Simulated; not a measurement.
# Amorphous Ga2O3: valence band and core levels, part 2 of 7

Aim: make a small model of amorphous Ga2O3 and see how disorder spreads its core levels and valence spectrum.

DFT, PBE, plane-wave PAW, scalar-relativistic; PAW set soft_1.

So far: Starting point; Relaxing the atoms.

**3. Dynamics at 3000 K**

A short run with the thermostat set to 3000 K, starting from rest and too brief to equilibrate, lets the random network rearrange; the cutoff and mesh are cut down, since only a plausible structure is wanted. It starts from the last accepted geometry of the run before, which hadn't met its force target.

File input.yaml:

```yaml
crystal:
  lattice:
    - [7.7740536044, 0.0, 0.0]
    - [0.0, 7.7740536044, 0.0]
    - [0.0, 0.0, 7.7740536044]
  atoms:
    - { symbol: Ga, position: [0.65484074, 0.82289772, 0.77949655] }
    - { symbol: Ga, position: [0.26967746, 0.25238378, 0.74730949] }
    - { symbol: Ga, position: [0.04642649, 0.78509891, 0.89298432] }
    - { symbol: Ga, position: [0.54771477, 0.28169474, 0.24114922] }
    - { symbol: Ga, position: [0.30312101, 0.52422214, 0.44728094] }
    - { symbol: Ga, position: [0.62053354, 0.92314465, 0.21683926] }
    - { symbol: Ga, position: [0.35098317, 0.61309083, 0.04721848] }
    - { symbol: Ga, position: [0.85049156, 0.64340037, 0.48318833] }
    - { symbol: Ga, position: [0.56346177, 0.37419835, 0.70275319] }
    - { symbol: Ga, position: [0.87645369, 0.15587003, 0.95759862] }
    - { symbol: Ga, position: [0.25397548, 0.87414383, 0.65675055] }
    - { symbol: Ga, position: [0.7492741, 0.54195471, 1.0108936] }
    - { symbol: Ga, position: [0.90652308, 0.17929835, 0.57323608] }
    - { symbol: Ga, position: [0.08808609, -0.07600977, 0.30283532] }
    - { symbol: Ga, position: [1.04184026, 0.32636474, 0.23789031] }
    - { symbol: Ga, position: [0.33214834, 1.01329363, -0.01482084] }
    - { symbol: O, position: [0.18631966, 0.2307441, 0.49138277] }
    - { symbol: O, position: [0.22281709, 0.8144028, 0.09680188] }
    - { symbol: O, position: [0.51869336, 0.41007127, 0.44940789] }
    - { symbol: O, position: [0.7167603, 0.58495892, 0.77483219] }
    - { symbol: O, position: [0.84547217, 0.91948839, 0.88073743] }
    - { symbol: O, position: [0.55966337, 0.78741327, 0.42990095] }
    - { symbol: O, position: [0.92335278, 0.3918787, 0.03262481] }
    - { symbol: O, position: [0.73324179, 0.13425518, 0.16509881] }
    - { symbol: O, position: [0.77153996, 0.710527, 0.18959247] }
    - { symbol: O, position: [0.72042403, 0.20134219, 0.74234116] }
    - { symbol: O, position: [0.52342346, 0.82121006, -0.01000521] }
    - { symbol: O, position: [1.04204594, 0.18669874, 0.77607054] }
    - { symbol: O, position: [0.24017843, 0.46763429, 0.21792492] }
    - { symbol: O, position: [0.53534053, 0.44990184, 0.06747188] }
    - { symbol: O, position: [-0.09954344, 0.9702956, 0.45697588] }
    - { symbol: O, position: [0.25902227, 0.05549743, 0.47118443] }
    - { symbol: O, position: [0.34373985, 0.60570498, 0.79033196] }
    - { symbol: O, position: [0.51452437, 0.88445698, 0.58783696] }
    - { symbol: O, position: [0.21402682, 0.50402328, 0.70195451] }
    - { symbol: O, position: [0.07747117, 0.10978108, 0.13323127] }
    - { symbol: O, position: [0.95768532, 0.74275806, 0.15860361] }
    - { symbol: O, position: [0.18877513, 0.73754701, 0.46074239] }
    - { symbol: O, position: [0.89462735, 0.37552648, 0.42310231] }
    - { symbol: O, position: [0.41942765, 0.08127484, 0.20355507] }
kpoints:
  mp_grid: { grid: [1, 1, 1] }
scf:
  occupations: { method: fermi_dirac, width: 0.1 }
  n_extra_bands: 26
hamiltonian:
  xc: pbe
  pseudopotentials: { kind: paw, paw: { folder: soft_1 } }
output:
  forces: true
basis:
  ecutwfc: 320
md:
  timestep: 1.5
  n_steps: 495
  ensemble: nvt_langevin
  temperature: 3000
  seed: 2
```

Started as:

```bash
$ dft run input.yaml --threads 8 --pin off --max-ram 23552MiB --backend cpu --events-out ev --progress --plain --runs-dir out
```

Numbers of over 12 decimals in the logs are rounded to 6 here.

What it wrote:

```text
Warning: md: disabling space-group detection — thermal motion breaks the input geometry's symmetry, so no spatial operation reduces the k-mesh or symmetrises the density; time reversal is kept, so that k and −k are solved as one point where they differ and the mesh holds both, and exact exchange and, on two spinor components, a DFT+U term hold to it where the run has them: on two components no moment then forms, and  [...]
[...]
Crystal: 40 atoms, lattice volume = 469.832 Å³
Basis set: ecut = 320 eV, 6043 PW (Γ), exchange–correlation on 96×96×96 points (8 copies of the dense FFT grid, shifted against one another)
Bands: 202, of which v1, the nominal top of the filled ones, is band 176 counted from 1 (175 counted from 0)
Symmetry: 1 space group operations
k-points: 1
[...]
SCF iter   1: F=—  HF=-74153.315586 eV  |F-HF|=—  |Δ(HF+E_count)|=         —  Δρ=1.33e-1  dr2=9.19e1  ethr=3.10e-3  ⟨swp⟩=5.0  Hψ=639  notcnv=0  defer=6
[...]
SCF iter  15: F=-74131.087885 eV  HF=-74131.087885 eV  |F-HF|=3.93e-9  |Δ(HF+E_count)|=   1.41e-8  Δρ=1.23e-6  dr2=9.17e-9  ethr=1.14e-11  ⟨swp⟩=4.0  Hψ=602  notcnv=0
SCF 1 converged in 15 iterations: F = -74131.087885 eV  dr2 = 9.17e-9
[...]
md step     0: t =     0.00 fs  T =     0.0 K  F+E_penalty+E_count = -74131.08788473 eV  E_kin = 0.000000 eV  (15 SCF iters)
[...]
SCF iter   7: F=-74131.087424 eV  HF=-74131.087424 eV  |F-HF|=1.15e-8  |Δ(HF+E_count)|=   2.67e-8  Δρ=3.07e-6  dr2=3.97e-8  ethr=1.14e-11  ⟨swp⟩=4.0  Hψ=608  notcnv=0
SCF 2 converged in 7 iterations: F = -74131.087424 eV  dr2 = 3.97e-8
md step     1: t =     1.50 fs  T =   103.6 K  F+E_penalty+E_count = -74131.08742381 eV  E_kin = 0.535802 eV  (7 SCF iters)
[...]
SCF iter   8: F=-74131.072276 eV  HF=-74131.072276 eV  |F-HF|=1.86e-9  |Δ(HF+E_count)|=   4.46e-8  Δρ=2.22e-6  dr2=2.39e-8  ethr=1.14e-11  ⟨swp⟩=2.0  Hψ=740  notcnv=0
SCF 3 converged in 8 iterations: F = -74131.072276 eV  dr2 = 2.39e-8
md step     2: t =     3.00 fs  T =   195.5 K  F+E_penalty+E_count = -74131.07227560 eV  E_kin = 1.010976 eV  (8 SCF iters)
[... from here on, the SCF cycles and remarks between the steps are left out ...]
md step     3: t =     4.50 fs  T =   266.9 K  F+E_penalty+E_count = -74131.03191918 eV  E_kin = 1.380090 eV  (8 SCF iters)
md step     4: t =     6.00 fs  T =   316.4 K  F+E_penalty+E_count = -74130.97131727 eV  E_kin = 1.636081 eV  (9 SCF iters)
md step     5: t =     7.50 fs  T =   421.5 K  F+E_penalty+E_count = -74130.89475269 eV  E_kin = 2.179366 eV  (8 SCF iters)
md step     6: t =     9.00 fs  T =   515.5 K  F+E_penalty+E_count = -74130.79746751 eV  E_kin = 2.665125 eV  (8 SCF iters)
md step     7: t =    10.50 fs  T =   571.4 K  F+E_penalty+E_count = -74130.67275200 eV  E_kin = 2.954325 eV  (8 SCF iters)
md step     8: t =    12.00 fs  T =   656.2 K  F+E_penalty+E_count = -74130.52638792 eV  E_kin = 3.392910 eV  (8 SCF iters)
md step     9: t =    13.50 fs  T =   735.6 K  F+E_penalty+E_count = -74130.35876168 eV  E_kin = 3.803227 eV  (8 SCF iters)
md step    10: t =    15.00 fs  T =   762.7 K  F+E_penalty+E_count = -74130.15832309 eV  E_kin = 3.943635 eV  (10 SCF iters)
md step    11: t =    16.50 fs  T =   755.2 K  F+E_penalty+E_count = -74129.94564822 eV  E_kin = 3.904459 eV  (8 SCF iters)
md step    12: t =    18.00 fs  T =   730.4 K  F+E_penalty+E_count = -74129.73693030 eV  E_kin = 3.776326 eV  (8 SCF iters)
md step    13: t =    19.50 fs  T =   700.1 K  F+E_penalty+E_count = -74129.54962524 eV  E_kin = 3.619580 eV  (8 SCF iters)
md step    14: t =    21.00 fs  T =   756.4 K  F+E_penalty+E_count = -74129.39349243 eV  E_kin = 3.910731 eV  (8 SCF iters)
md step    15: t =    22.50 fs  T =   827.4 K  F+E_penalty+E_count = -74129.23642080 eV  E_kin = 4.277938 eV  (8 SCF iters)
md step    16: t =    24.00 fs  T =   766.6 K  F+E_penalty+E_count = -74129.06112144 eV  E_kin = 3.963415 eV  (8 SCF iters)
md step    17: t =    25.50 fs  T =   861.0 K  F+E_penalty+E_count = -74128.88109715 eV  E_kin = 4.451766 eV  (8 SCF iters)
md step    18: t =    27.00 fs  T =   827.7 K  F+E_penalty+E_count = -74128.69293279 eV  E_kin = 4.279661 eV  (8 SCF iters)
md step    19: t =    28.50 fs  T =   850.2 K  F+E_penalty+E_count = -74128.51348099 eV  E_kin = 4.395889 eV  (8 SCF iters)
md step    20: t =    30.00 fs  T =   851.0 K  F+E_penalty+E_count = -74128.36621615 eV  E_kin = 4.400010 eV  (10 SCF iters)
md step    21: t =    31.50 fs  T =   843.8 K  F+E_penalty+E_count = -74128.23218456 eV  E_kin = 4.362643 eV  (8 SCF iters)
md step    22: t =    33.00 fs  T =   952.3 K  F+E_penalty+E_count = -74128.09372948 eV  E_kin = 4.923779 eV  (8 SCF iters)
md step    23: t =    34.50 fs  T =   970.4 K  F+E_penalty+E_count = -74127.93216404 eV  E_kin = 5.017234 eV  (8 SCF iters)
md step    24: t =    36.00 fs  T =  1019.4 K  F+E_penalty+E_count = -74127.74940654 eV  E_kin = 5.270450 eV  (9 SCF iters)
md step    25: t =    37.50 fs  T =  1123.2 K  F+E_penalty+E_count = -74127.55572752 eV  E_kin = 5.807422 eV  (8 SCF iters)
md step    26: t =    39.00 fs  T =  1100.2 K  F+E_penalty+E_count = -74127.31593731 eV  E_kin = 5.688620 eV  (8 SCF iters)
md step    27: t =    40.50 fs  T =  1163.0 K  F+E_penalty+E_count = -74127.04858338 eV  E_kin = 6.013127 eV  (9 SCF iters)
md step    28: t =    42.00 fs  T =  1211.4 K  F+E_penalty+E_count = -74126.78273665 eV  E_kin = 6.263326 eV  (9 SCF iters)
md step    29: t =    43.50 fs  T =  1263.6 K  F+E_penalty+E_count = -74126.53249284 eV  E_kin = 6.533279 eV  (9 SCF iters)
md step    30: t =    45.00 fs  T =  1225.6 K  F+E_penalty+E_count = -74126.32410860 eV  E_kin = 6.336945 eV  (10 SCF iters)
md step    31: t =    46.50 fs  T =  1257.4 K  F+E_penalty+E_count = -74126.13431392 eV  E_kin = 6.501123 eV  (8 SCF iters)
md step    32: t =    48.00 fs  T =  1249.0 K  F+E_penalty+E_count = -74125.96805934 eV  E_kin = 6.457920 eV  (8 SCF iters)
md step    33: t =    49.50 fs  T =  1273.4 K  F+E_penalty+E_count = -74125.79796253 eV  E_kin = 6.583964 eV  (8 SCF iters)
md step    34: t =    51.00 fs  T =  1286.5 K  F+E_penalty+E_count = -74125.57309986 eV  E_kin = 6.651757 eV  (8 SCF iters)
md step    35: t =    52.50 fs  T =  1273.1 K  F+E_penalty+E_count = -74125.31386157 eV  E_kin = 6.582657 eV  (8 SCF iters)
md step    36: t =    54.00 fs  T =  1196.4 K  F+E_penalty+E_count = -74125.04056566 eV  E_kin = 6.185675 eV  (8 SCF iters)
md step    37: t =    55.50 fs  T =  1237.3 K  F+E_penalty+E_count = -74124.78440641 eV  E_kin = 6.397571 eV  (8 SCF iters)
md step    38: t =    57.00 fs  T =  1260.3 K  F+E_penalty+E_count = -74124.55148941 eV  E_kin = 6.516459 eV  (8 SCF iters)
md step    39: t =    58.50 fs  T =  1304.8 K  F+E_penalty+E_count = -74124.38787798 eV  E_kin = 6.746123 eV  (8 SCF iters)
[...]
md step    53: t =    79.50 fs  T =  1489.9 K  F+E_penalty+E_count = -74123.52325420 eV  E_kin = 7.703595 eV  (10 SCF iters)
md step    54: t =    81.00 fs  T =  1526.8 K  F+E_penalty+E_count = -74123.37197894 eV  E_kin = 7.894312 eV  (9 SCF iters)
md step    55: t =    82.50 fs  T =  1550.9 K  F+E_penalty+E_count = -74123.17927290 eV  E_kin = 8.019030 eV  (8 SCF iters)
md step    56: t =    84.00 fs  T =  1535.3 K  F+E_penalty+E_count = -74122.97037816 eV  E_kin = 7.938304 eV  (10 SCF iters)
md step    57: t =    85.50 fs  T =  1469.2 K  F+E_penalty+E_count = -74122.80790531 eV  E_kin = 7.596232 eV  (9 SCF iters)
md step    58: t =    87.00 fs  T =  1450.6 K  F+E_penalty+E_count = -74122.74782223 eV  E_kin = 7.500191 eV  (10 SCF iters)
md step    59: t =    88.50 fs  T =  1624.7 K  F+E_penalty+E_count = -74122.83748708 eV  E_kin = 8.400290 eV  (10 SCF iters)
md step    60: t =    90.00 fs  T =  1661.9 K  F+E_penalty+E_count = -74123.02753358 eV  E_kin = 8.592740 eV  (13 SCF iters)
md step    61: t =    91.50 fs  T =  1768.6 K  F+E_penalty+E_count = -74123.25075478 eV  E_kin = 9.144548 eV  (9 SCF iters)
md step    62: t =    93.00 fs  T =  1824.9 K  F+E_penalty+E_count = -74123.44515321 eV  E_kin = 9.435559 eV  (8 SCF iters)
md step    63: t =    94.50 fs  T =  1801.3 K  F+E_penalty+E_count = -74123.58202434 eV  E_kin = 9.313411 eV  (10 SCF iters)
SCF iter   1: F=—  HF=-74123.667596 eV  |F-HF|=—  |Δ(HF+E_count)|=         —  Δρ=1.36e-3  dr2=3.11e-3  ethr=1.40e-5  ⟨swp⟩=4.0  Hψ=544  notcnv=0  defer=10
[...]
SCF iter  11: F=-74123.667199 eV  HF=-74123.667199 eV  |F-HF|=1.04e-8  |Δ(HF+E_count)|=   3.26e-9  Δρ=1.85e-6  dr2=1.45e-8  ethr=1.14e-11  ⟨swp⟩=3.0  Hψ=550  notcnv=0
SCF 65 converged in 11 iterations: F = -74123.667199 eV  dr2 = 1.45e-8
md step    64: t =    96.00 fs  T =  1865.0 K  F+E_penalty+E_count = -74123.66719909 eV  E_kin = 9.642816 eV  (11 SCF iters)
SCF iter   1: F=—  HF=-74123.692074 eV  |F-HF|=—  |Δ(HF+E_count)|=         —  Δρ=1.27e-3  dr2=2.53e-3  ethr=8.84e-6  ⟨swp⟩=4.0  Hψ=539  notcnv=0  defer=12
[...]
SCF iter   7: F
```

The job ended after 9.5 min (8 threads of Intel Xeon 6975P-C (Granite Rapids), shared host; peak memory 0.66 GiB).

Reading the cycles: dr2 is the Hartree energy of the density residual (eV), the measure of convergence; HF is the Harris–Foulkes estimate of the energy, which meets the free energy F at convergence.

Rows from the run:

| time (fs) | T (K) | potential (meV/atom) |
| --- | --- | --- |
| 0.0 | 0 | 0.0 |
| 49.5 | 1273 | 132.2 |
| 99.0 | 2066 | 187.1 |
| 148.5 | 2708 | 235.3 |
| 198.0 | 3051 | 179.3 |
| 247.5 | 3078 | 178.2 |
| 297.0 | 3739 | 175.4 |
| 346.5 | 3316 | 210.7 |
| 396.0 | 3132 | 226.2 |
| 445.5 | 2698 | 168.5 |
| 495.0 | 2607 | 130.6 |
| 544.5 | 2842 | 92.6 |
| 594.0 | 3379 | 93.3 |
| 643.5 | 3034 | 89.3 |
| 693.0 | 2619 | 123.0 |
| 742.5 | 2803 | 86.2 |

Mean square displacement at the end: Ga 1.2 Å², O 3.5 Å².

Positions (Å) and forces (eV/Å) at 742.5 fs:

```xyz
40
Lattice="7.774 0.000 0.000 0.000 7.774 0.000 0.000 0.000 7.774" Properties=species:S:1:pos:R:3:forces:R:3 pbc="T T T"
Ga    5.458    7.670    5.820    1.755   -1.859    1.229
Ga    1.452    1.990    5.375    1.155    1.548   -2.131
Ga    0.149    6.973    7.950    1.545   -0.954    2.562
Ga    4.535    3.213    2.135    0.669    0.221    0.008
Ga    3.311    5.007    4.362   -0.002    1.756   -0.603
Ga    4.855    7.967    1.242    4.232   -3.482    0.415
Ga    2.320    4.803   -0.747    1.933    1.894    1.172
Ga    6.658    5.343    3.081    2.185    1.108    0.929
Ga    4.698    3.009    5.909    0.343   -0.717   -0.434
Ga    7.115    2.283    8.272   -2.273    0.734    0.879
Ga    0.709    6.529    5.251   -0.550   -0.835   -1.105
Ga    5.676    5.451    7.611   -4.784    4.378    0.756
Ga    7.025    2.182    3.733   -0.805    0.267   -0.905
Ga    2.477    0.402    2.790   -1.568   -0.901    0.777
Ga    9.459    4.228    2.004    0.714   -0.169    0.063
Ga    2.226    9.448    0.173   -0.193   -0.457    0.063
O     0.351    3.243    4.886   -1.680    2.237    0.573
O     1.570    7.868    0.885    1.214    0.085    0.899
O     3.108    3.376    3.530    2.906   -2.084   -1.861
O     5.809    3.789    3.418   -0.255    0.628    1.432
O     6.783    6.342    6.710   -2.730    2.528   -2.854
O     3.451    6.826    3.934   -1.021    0.679   -0.423
O     8.055    5.307    1.825   -2.025    2.326   -1.359
O     4.354   -0.568   -0.357    0.517   -0.734   -0.099
O     5.589    6.358    2.193   -3.074    2.890   -4.264
O     6.388    1.998    5.497    0.400    0.645    0.379
O     4.358    4.963   -1.536   -1.263   -1.958   -2.580
O     9.285    0.349    5.786    0.178   -2.407    1.697
O     3.056    4.893    0.889    0.450   -0.920    2.204
O     5.906    3.952    0.383    0.264   -8.524    2.572
O    -0.900    6.761    4.395    0.022    0.269   -0.534
O     0.932    1.514    3.242    2.220   -1.283    0.121
O     0.680    5.344    6.758    3.517    0.120   -0.878
O     4.392    8.935    5.265   -2.187    2.508   -0.785
O     2.512    3.103    6.679    2.333   -5.175   -2.879
O     0.949    3.028    0.618    0.495   -0.810    1.173
O     6.759    8.372   -0.113   -0.713    2.541    0.873
O     1.460    4.759    3.787   -1.330    2.659    3.138
O     6.071    1.837    2.141   -0.283   -1.255   -1.016
O     3.730    1.549    1.306   -2.309    2.505    0.797
```

The pair distribution g(r) has structure finer than the step of the table below, so its rows give means over 0.2 Å, whole bins alone (the curve runs from 0.0340 to 5.41 Å). Peaks (Å: height): O–O 2.28: 0.781, 2.82: 2.45, 3.03: 2.29, 3.30: 1.64, 3.64: 1.21, 4.46: 1.02, 5.27: 1.21; O–Ga 1.80: 4.62, 4.52: 1.50; Ga–Ga 2.89: 2.06, 3.16: 3.92, 3.44: 2.73, 3.57: 1.73, 4.05: 1.44, 4.73: 1.25, 5.20: 1.57.

From the last frames. Table of pair distribution g(r) by r; means over each step:

| r (Å) | O–O | O–Ga | Ga–Ga |
| --- | --- | --- | --- |
| 1.4 | 0 | 0 | 0 |
| 1.6 | 0 | 0.690 | 0 |
| 1.8 | 0.0186 | 3.60 | 0 |
| 2.0 | 0.222 | 3.07 | 0 |
| 2.2 | 0.590 | 1.33 | 0 |
| 2.4 | 0.609 | 0.518 | 0 |
| 2.6 | 0.939 | 0.308 | 0.130 |
| 2.8 | 1.99 | 0.494 | 1.30 |
| 3.0 | 2.01 | 0.499 | 1.50 |
| 3.2 | 1.31 | 0.878 | 3.00 |
| 3.4 | 1.10 | 0.802 | 1.75 |
| 3.6 | 1.12 | 1.01 | 1.28 |
| 3.8 | 0.947 | 1.03 | 0.730 |
| 4.0 | 0.701 | 0.932 | 0.949 |
| 4.2 | 0.698 | 1.15 | 0.537 |
| 4.4 | 0.847 | 1.29 | 0.348 |
| 4.6 | 0.732 | 1.38 | 0.989 |
| 4.8 | 0.793 | 1.25 | 0.841 |
| 5.0 | 0.948 | 1.06 | 0.791 |
| 5.2 | 1.06 | 0.938 | 1.14 |

Beyond half the shortest lattice vector, 3.9 Å, g(r) counts periodic images.

This step gave:

```yaml
free_energy: -74127.6388 eV
energy_at_zero_smearing: -74127.5622 eV
smearing_term_ts: 0.1531 eV
fermi_energy: 7.743 eV
gap_by_band_count: 0.4730 eV
symmetry_operations: 1
```

[end of part 2 of 7]

[Logs are printed without paths, hosts, clocks, repeated set-up lines and the standing remarks that a program may print on its own settings, such as how far it seeks lower states.]

[Hosts, paths, dates, database ids (printed as entryN), source tags and the programs' standing remarks are cut or masked in the printed files.]

[Maps of the electrostatic potential energy from the program leave out the sawtooth potential of an applied field or a dipole correction, so their vacuum need not be flat; work functions include it.]
